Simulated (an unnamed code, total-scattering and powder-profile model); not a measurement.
# A powder scan of SrV

Simulated profile: kinematic lines, pseudo-Voigt shape with a Gaussian part from the instrument and a Lorentzian part 0.9λ/(D cos θ) + 4ε tan θ from the sample; no absorption or asymmetry.

Set-up: Cu Kα1 X-rays, λ = 1.5406 Å; 10° to 120° in steps of 0.01°; instrument width H² = U tan²θ + V tan θ + W with U = 0.00451, V = -0.00517, W = 0.00534 deg²; strongest peak 10000 counts, Poisson noise, background 5 % of it at low angle. The phase is pure SrV. The structure is made up (other elements in a known structure type) and was relaxed with DFT (PBEsol) in that symmetry; it need not be stable. Peaks picked from the smoothed scan:

```tsv
2θ (°)	height	FWHM (°)
22.650	8.1	0.130
32.246	100.0	0.119
39.762	3.2	0.112
46.248	16.9	0.120
52.083	4.0	0.137
57.498	31.8	0.127
67.470	9.4	0.135
72.189	2.2	0.146
76.766	12.0	0.139
81.273	1.3	0.108
85.712	3.0	0.137
90.156	1.0	0.130
94.568	12.4	0.163
103.510	1.3	0.222
108.116	1.1	0.202
112.837	6.5	0.203
117.734	0.7	0.126
```

Picked widths are read at half the prominence, so those of peaks with close neighbours or at the end of the range are artefacts.

Q: What cell do the peaks give, and how far can it be trusted?

On cubic axes (1/d² = (h² + k² + l²)/a²) the peaks free of neighbours at other d are 22.650° = 100, 32.246° = 110, 39.762° = 111, 46.248° = 200, 52.083° = 210, 57.498° = 211, 67.470° = 220, 72.189° = 221+300, 76.766° = 310, 85.712° = 222, 94.568° = 321, 112.837° = 411+330. Least squares on the picked positions gives a = 3.9229 Å, r.m.s. 0.0042° in 2θ. The other picked peaks are weak, overlap or lie at the end of the range, and are left out of the fit.

The simulation used a = 3.9230 Å in Pm-3m, with crystallites of 100 nm; 17 lines above 0.2 % of the strongest lie in the range and 17 maxima were picked. The fitted edges miss the true ones by up to 0.0001 Å.

In the true structure no condition holds for general hkl: the lattice is primitive. The space group sets no further condition on zones or rows. Absences alone leave P23, Pm-3, P432, P-43m and Pm-3m; intensities must choose among them.

Cost of the run (unnamed code, cell relaxation, PBEsol, spin-polarised, SrV, 2 atoms, k-mesh 7×7×7, cutoff 420 eV): 2 s of wall time on 4 threads of Arm Neoverse V1, shared host.

[Logs are printed without paths, hosts, clocks, repeated set-up lines and the standing remarks that a program may print on its own settings, such as how far it seeks lower states.]

[A formula made up here can match a known compound.]
